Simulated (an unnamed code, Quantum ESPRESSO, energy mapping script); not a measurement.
# CrSe2 in the CdI2 structure: J from the energies of magnetic orders, part 2 of 2

How strongly do the moments of CrSe2 in the CdI2 structure couple under LDA+U (3.85 eV), QE, GBRV? The plan is to run several orders and fit a Heisenberg model.

LDA with U = 3.85 eV on Cr d, ortho-atomic projectors; plane waves, U on orthogonalised atomic orbitals unless named otherwise, collinear spin, no spin–orbit coupling.

So far. Step 4 (Parallel start in cell B (6 atoms)): The run ends ferromagnetic. For each magnetic atom its energy differs from the parallel run of the first cell by 2.79 meV, an error that one common reference would have brought in. Step 5 (Run 4 (compensated +−; cell B, 6 atoms)): The run ends antiferromagnetic, 16.73 meV a magnetic atom below the parallel order of its cell (energies taken at zero occupation width, not the printed F).

## (6) Order 5: parallel, cell C of 9 atoms

Level of this step: LDA with U = 3.85 eV on Cr d, ortho-atomic projectors, GBRV potentials (Quantum ESPRESSO).

The parallel order again, as the reference for this cell.

pw.in reads:

```
&control
  calculation = 'scf'
  prefix = 'pw'
  outdir = './tmp/'
  pseudo_dir = './pseudo/'
  verbosity = 'low'
/
&system
  ibrav = 0
  nat = 9
  ntyp = 2
  ecutwfc = 45
  ecutrho = 360
  nbnd = 60
  occupations = 'smearing'
  smearing = 'fd'
  degauss = 0.00367493
  nspin = 2
  starting_magnetization(1) = 0.2143
/
&electrons
  conv_thr = 2.2e-08
  electron_maxstep = 120
  mixing_beta = 0.3
  mixing_mode = 'plain'
/
ATOMIC_SPECIES
  Cr 51.9961 Cr.upf
  Se 78.9710 Se.upf
CELL_PARAMETERS angstrom
  0.00000000 0.00000000 -5.30832437
  0.00000000 6.11076566 0.00000000
  5.29207830 -3.05538283 0.00000000
ATOMIC_POSITIONS crystal
  Cr 0.00000000 0.00000000 0.00000000
  Cr 0.00000000 0.33333333 0.66666667
  Cr 0.00000000 0.66666667 0.33333333
  Se 0.73059478 0.33333333 0.00000000
  Se 0.73059478 0.66666667 0.66666667
  Se 0.73059478 0.00000000 0.33333333
  Se 0.26940522 0.33333333 0.33333333
  Se 0.26940522 0.66666667 0.00000000
  Se 0.26940522 0.00000000 0.66666667
K_POINTS automatic
  6 6 6 0 0 0
HUBBARD {ortho-atomic}
U Cr-3d 3.85
```

Command:

```bash
> OMP_NUM_THREADS=1 mpirun -n 4 pw.x -nk 4 -in pw.in > pw.out
```

Log:

```text
[banner, memory and clock lines left out]
Program PWSCF v.7.5 starts
[...]
unit-cell volume          =    1158.4464 (a.u.)^3
     number of atoms/cell      =            9
[...]
number of electrons       =        78.00
     number of Kohn-Sham states=           60
     kinetic-energy cutoff     =      45.0000  Ry
     charge density cutoff     =     360.0000  Ry
[...]
The total energy is F=E-TS. E is the sum of the following terms:
     one-electron contribution =    -369.68390894 Ry
     hartree contribution      =     216.68285999 Ry
     xc contribution           =    -242.82679863 Ry
     ewald contribution        =    -389.90818025 Ry
     Hubbard energy            =       0.47794108 Ry
     total magnetization       =     7.93 Bohr mag/cell
     absolute magnetization    =    11.72 Bohr mag/cell
     convergence has been achieved in  14 iterations
[key lines of the parts left out:]
!    total energy              =    -785.26090506 Ry
the Fermi energy is     8.5287 ev
```

Hardware: 4 MPI ranks of Arm Neoverse V2, shared host.

The run ends ferromagnetic. For each magnetic atom its energy differs from the parallel run of the first cell by 4.07 meV, an error that one common reference would have brought in.

## (7) Uncompensated ++− start in cell C (9 atoms)

This order reverses 4 of the 6 neighbours at 3.53 Å, 0 of the 2 neighbours at 5.31 Å and 0 of the 6 neighbours at 6.11 Å, counted for an average magnetic atom.

pw.in, as its differences from that of step 6:

```diff
@@ -10,6 +10,6 @@
   nat = 9
-  ntyp = 2
+  ntyp = 3
   ecutwfc = 45
   ecutrho = 360
-  nbnd = 60
+  nbnd = 57
   occupations = 'smearing'
@@ -19,2 +19,3 @@
   starting_magnetization(1) = 0.2143
+  starting_magnetization(2) = -0.2143
 /
@@ -27,3 +28,4 @@
 ATOMIC_SPECIES
-  Cr 51.9961 Cr.upf
+  Cr1 51.9961 Cr.upf
+  Cr2 51.9961 Cr.upf
   Se 78.9710 Se.upf
@@ -34,5 +36,5 @@
 ATOMIC_POSITIONS crystal
-  Cr 0.00000000 0.00000000 0.00000000
-  Cr 0.00000000 0.33333333 0.66666667
-  Cr 0.00000000 0.66666667 0.33333333
+  Cr1 0.00000000 0.00000000 0.00000000
+  Cr1 0.00000000 0.33333333 0.66666667
+  Cr2 0.00000000 0.66666667 0.33333333
   Se 0.73059478 0.33333333 0.00000000
@@ -46,2 +48,3 @@
 HUBBARD {ortho-atomic}
-U Cr-3d 3.85
+U Cr1-3d 3.85
+U Cr2-3d 3.85
```

Log:

```text
[banner, memory and clock lines left out]
Program PWSCF v.7.5 starts
[...]
unit-cell volume          =    1158.4464 (a.u.)^3
     number of atoms/cell      =            9
[...]
number of electrons       =        78.00
     number of Kohn-Sham states=           57
     kinetic-energy cutoff     =      45.0000  Ry
     charge density cutoff     =     360.0000  Ry
[...]
The total energy is F=E-TS. E is the sum of the following terms:
     one-electron contribution =    -369.55512837 Ry
     hartree contribution      =     216.55036849 Ry
     xc contribution           =    -242.80738979 Ry
     ewald contribution        =    -389.90818025 Ry
     Hubbard energy            =       0.47679397 Ry
     total magnetization       =     2.68 Bohr mag/cell
     absolute magnetization    =    10.71 Bohr mag/cell
     convergence has been achieved in  13 iterations
[key lines of the parts left out:]
!    total energy              =    -785.24662444 Ry
the Fermi energy is     8.5738 ev
```

Hardware: 4 MPI ranks.

The run ends ferrimagnetic, 65.38 meV a magnetic atom above the parallel order of its cell (energies taken at zero occupation width, not the printed F).

## (8) Run 7 (parallel; cell D, 6 atoms)

A new cell needs its own zero of energy.

pw.in reads:

```
&control
  calculation = 'scf'
  prefix = 'pw'
  outdir = './tmp/'
  pseudo_dir = './pseudo/'
  verbosity = 'low'
/
&system
  ibrav = 0
  nat = 6
  ntyp = 2
  ecutwfc = 45
  ecutrho = 360
  nbnd = 41
  occupations = 'smearing'
  smearing = 'fd'
  degauss = 0.00367493
  nspin = 2
  starting_magnetization(1) = 0.2143
/
&electrons
  conv_thr = 1.5e-08
  electron_maxstep = 120
  mixing_beta = 0.3
  mixing_mode = 'plain'
/
ATOMIC_SPECIES
  Cr 51.9961 Cr.upf
  Se 78.9710 Se.upf
CELL_PARAMETERS angstrom
  -3.52805220 0.00000000 0.00000000
  0.00000000 6.11076566 0.00000000
  1.76402610 -3.05538283 -5.30832437
ATOMIC_POSITIONS crystal
  Cr 0.00000000 0.00000000 0.00000000
  Cr 0.50000000 0.50000000 0.00000000
  Se 0.86529739 0.19863072 0.73059478
  Se 0.36529739 0.69863072 0.73059478
  Se 0.13470261 0.80136928 0.26940522
  Se 0.63470261 0.30136928 0.26940522
K_POINTS automatic
  9 6 9 0 0 0
HUBBARD {ortho-atomic}
U Cr-3d 3.85
```

Log:

```text
[banner, memory and clock lines left out]
Program PWSCF v.7.5 starts
[...]
unit-cell volume          =     772.2976 (a.u.)^3
     number of atoms/cell      =            6
[...]
number of electrons       =        52.00
     number of Kohn-Sham states=           41
     kinetic-energy cutoff     =      45.0000  Ry
     charge density cutoff     =     360.0000  Ry
[...]
The total energy is F=E-TS. E is the sum of the following terms:
     one-electron contribution =    -246.46268483 Ry
     hartree contribution      =     144.46365882 Ry
     xc contribution           =    -161.88584223 Ry
     ewald contribution        =    -259.93878683 Ry
     Hubbard energy            =       0.31793424 Ry
     total magnetization       =     5.31 Bohr mag/cell
     absolute magnetization    =     7.81 Bohr mag/cell
     convergence has been achieved in  14 iterations
[key lines of the parts left out:]
!    total energy              =    -523.50744844 Ry
the Fermi energy is     8.5178 ev
```

Hardware: 4 MPI ranks.

The run ends ferromagnetic. For each magnetic atom its energy differs from the parallel run of the first cell by 2.35 meV, an error that one common reference would have brought in.

## (9) Compensated +− start in cell D (6 atoms)

This order reverses 4 of the 6 neighbours at 3.53 Å, 2 of the 2 neighbours at 5.31 Å and 4 of the 6 neighbours at 6.11 Å, counted for an average magnetic atom.

pw.in, as its differences from that of step 8:

```diff
@@ -10,6 +10,6 @@
   nat = 6
-  ntyp = 2
+  ntyp = 3
   ecutwfc = 45
   ecutrho = 360
-  nbnd = 41
+  nbnd = 38
   occupations = 'smearing'
@@ -19,2 +19,3 @@
   starting_magnetization(1) = 0.2143
+  starting_magnetization(2) = -0.2143
 /
@@ -27,3 +28,4 @@
 ATOMIC_SPECIES
-  Cr 51.9961 Cr.upf
+  Cr1 51.9961 Cr.upf
+  Cr2 51.9961 Cr.upf
   Se 78.9710 Se.upf
@@ -34,4 +36,4 @@
 ATOMIC_POSITIONS crystal
-  Cr 0.00000000 0.00000000 0.00000000
-  Cr 0.50000000 0.50000000 0.00000000
+  Cr1 0.00000000 0.00000000 0.00000000
+  Cr2 0.50000000 0.50000000 0.00000000
   Se 0.86529739 0.19863072 0.73059478
@@ -43,2 +45,3 @@
 HUBBARD {ortho-atomic}
-U Cr-3d 3.85
+U Cr1-3d 3.85
+U Cr2-3d 3.85
```

Log:

```text
[banner, memory and clock lines left out]
Program PWSCF v.7.5 starts
[...]
unit-cell volume          =     772.2976 (a.u.)^3
     number of atoms/cell      =            6
[...]
number of electrons       =        52.00
     number of Kohn-Sham states=           38
     kinetic-energy cutoff     =      45.0000  Ry
     charge density cutoff     =     360.0000  Ry
[...]
The total energy is F=E-TS. E is the sum of the following terms:
     one-electron contribution =    -246.40069710 Ry
     hartree contribution      =     144.40577075 Ry
     xc contribution           =    -161.87762437 Ry
     ewald contribution        =    -259.93878683 Ry
     Hubbard energy            =       0.31548086 Ry
     total magnetization       =     0.00 Bohr mag/cell
     absolute magnetization    =     7.15 Bohr mag/cell
     convergence has been achieved in  13 iterations
[key lines of the parts left out:]
!    total energy              =    -523.49768427 Ry
the Fermi energy is     8.5668 ev
```

Hardware: 4 MPI ranks.

The run ends antiferromagnetic, 66.76 meV a magnetic atom above the parallel order of its cell (energies taken at zero occupation width, not the printed F).

## (10) From energies to couplings

Each energy difference is a sum of couplings weighted by the pairs that the order reverses. A few near shells are fitted to the differences by least squares. Energies are those extrapolated to zero occupation width, not the free energies F.

The orders that converged (zero: parallel moments in the same cell):

```tsv
order	atoms	energy (meV a magnetic atom)	moments (μB)	moments kept as typed	opposed neighbours at 3.53, 5.31, 6.11 Å
parallel in cell A	6	0.00	2.99	yes	0, 0, 0
compensated +− in cell A	6	48.44	2.98	yes	4, 0, 4
parallel in cell B	6	0.00	2.99	yes	0, 0, 0
compensated +− in cell B	6	-16.73	3.06	yes	0, 2, 0
parallel in cell C	9	0.00	2.98	yes	0, 0, 0
uncompensated ++− in cell C	9	65.38	2.93 to 2.97	yes	4, 0, 0
parallel in cell D	6	0.00	2.98	yes	0, 0, 0
compensated +− in cell D	6	66.76	2.97	yes	4, 2, 4
```

Couplings from the energies, with E = −Σ J e·e over ordered pairs:

```tsv
pair	distance (Å)	neighbours	J (meV)
Cr–Cr	3.53	6	8.17
Cr–Cr	5.31	2	-1.26
Cr–Cr	6.11	6	-0.657
```

These orders cannot tell some unfitted shells from fitted ones: the value at 3.53 Å holds J(3.53) + J(7.06) + 2 J(8.83), the value at 5.31 Å holds J(5.31) + 6 J(8.83) and the value at 6.11 Å holds J(6.11) − J(7.06) − 2 J(8.83); other unfitted shells add to the values wholly or in part.

Adding the shell at 6.37 Å gives 10, 2.4, -2.1 and -1.1 meV, an exact solve that tests nothing.

Limits of this fit: it misses the energies by up to 12 meV, so no temperature is drawn.

## (11) Beside the first set of runs

```tsv
quantity	this set	first set
J at 3.53 Å, meV	8.17	9.80
J at 5.31 Å, meV	-1.26	-1.95
J at 6.11 Å, meV	-0.657	-0.743
```

The coupling that led in the first set goes from 9.80 to 8.17 meV.

## (12) Outcome

| Quantity | Value |
| --- | --- |
| lowest order tried | compensated +− in cell B |
| largest fitted value (a combination of shells), Cr–Cr at 3.53 Å | 8.17 meV |

**Reading.** Of the orders tried, CrSe2 in the CdI2 structure prefers the order “compensated +− in cell B” under LDA+U (3.85 eV), QE, GBRV, with 0 of 6 neighbours at 3.53 Å, 2 of 2 neighbours at 5.31 Å and 0 of 6 neighbours at 6.11 Å opposed. The coupling at 3.53 Å is 0.83 times that of the first set. The largest fitted value is 8.2 meV, at 3.53 Å. It is a combination of shells that these orders cannot split, so neither its size nor its sign can be laid on that pair alone. The orders also reverse pairs at 6.37 and 7.06 Å, which are not fitted, so the fitted values hold their part too. With 4 differences for 3 couplings the fit misses by 12 meV at most, which is not small: farther shells, terms beyond the Heisenberg form or the mesh can cause that. In the fitted orders moments change by up to 2.5 % against the parallel run of the same cell, so their size stays put. Every order is gapless on its mesh at this level. In a metal exchange reaches farther, and a short model of fixed moments is less apt; where the compound is in fact an insulator, these couplings come from a wrongly metallic state. The cell was built from a prototype and relaxed; a distortion that needs a larger cell, or another structure that the compound may prefer, is not captured.

[Logs and program files are shortened in this print: banners, set-up blocks, solver, clock and traceback lines can be left out without a mark of their own.]

[Logs are printed without paths, hosts, clocks, repeated set-up lines and the standing remarks that a program may print on its own settings, such as how far it seeks lower states.]

[Hosts, paths, dates, database ids (printed as entryN), source tags and the programs' standing remarks are cut or masked in the printed files.]

[Where a cell is said to come from a database of computed structures, the database is the Materials Project.]
